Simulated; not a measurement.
# Calculated records

## Phonons of Zr2W in the C11b ordering

It takes space group I4/mmm (No. 139, tetragonal). The conventional cell has a = 3.357 Å, b = 3.357 Å, c = 10.419 Å, α = 90.00°, β = 90.00°, γ = 90.00°. Nearest to W lie 8 Zr at 2.85 Å. Nearest to Zr lie 4 W at 2.85 Å and 5 Zr at 3.14 to 3.15 Å. Farther neighbours are not listed.

```yaml
method: DFT PBEsol, scalar-relativistic, plane waves, PAW
program: unnamed code
settings_of_one_run: cutoff 420 eV, 8×8×8 k-mesh, Methfessel-Paxton occupations, smearing width 0.2 eV, 2×2×2 q-mesh
cost: 7 runs, 3.7 min in all on 4 threads of Intel Xeon Platinum 8375C at 2.90GHz (Ice Lake), shared host (the runs of this entry)
notes: The structure was built from a prototype and need not be the compound’s stable phase. The program’s warnings: phonon interpolation lacks quadrupole term and vibrations at or below zero. No spin–orbit coupling, which matters for W. The structure is a hand-built model. The structure was built by hand as an ordered model, and its stability against other phases was not tested.
phonon_run_of_the_rows_without_a_label_of_their_own: PBEsol, q 2×2×2, k 8×8×8
softest_mode_on_the_q_mesh: -27.7 cm⁻¹ at q = (0, 0.5, 0)
highest_frequency_solved_or_plainly_interpolated: 211 cm⁻¹
```

The lattice is dynamically unstable at this level: a mode at q = (0, 0.5, 0) is imaginary, 27.7i cm⁻¹, so no harmonic coupling constant or resistivity is defined for this structure. These meshes are coarse, and single modes of a metal can move by tens of cm⁻¹ with the k mesh. The mode is weak and these meshes are coarse, so a denser k mesh or another smearing could remove it. Spin–orbit coupling, left out here, matters for W.

[Logs are printed without paths, hosts, clocks, repeated set-up lines and the standing remarks that a program may print on its own settings, such as how far it seeks lower states.]

[Hosts, paths, dates, database ids (printed as entryN), source tags and the programs' standing remarks are cut or masked in the printed files.]
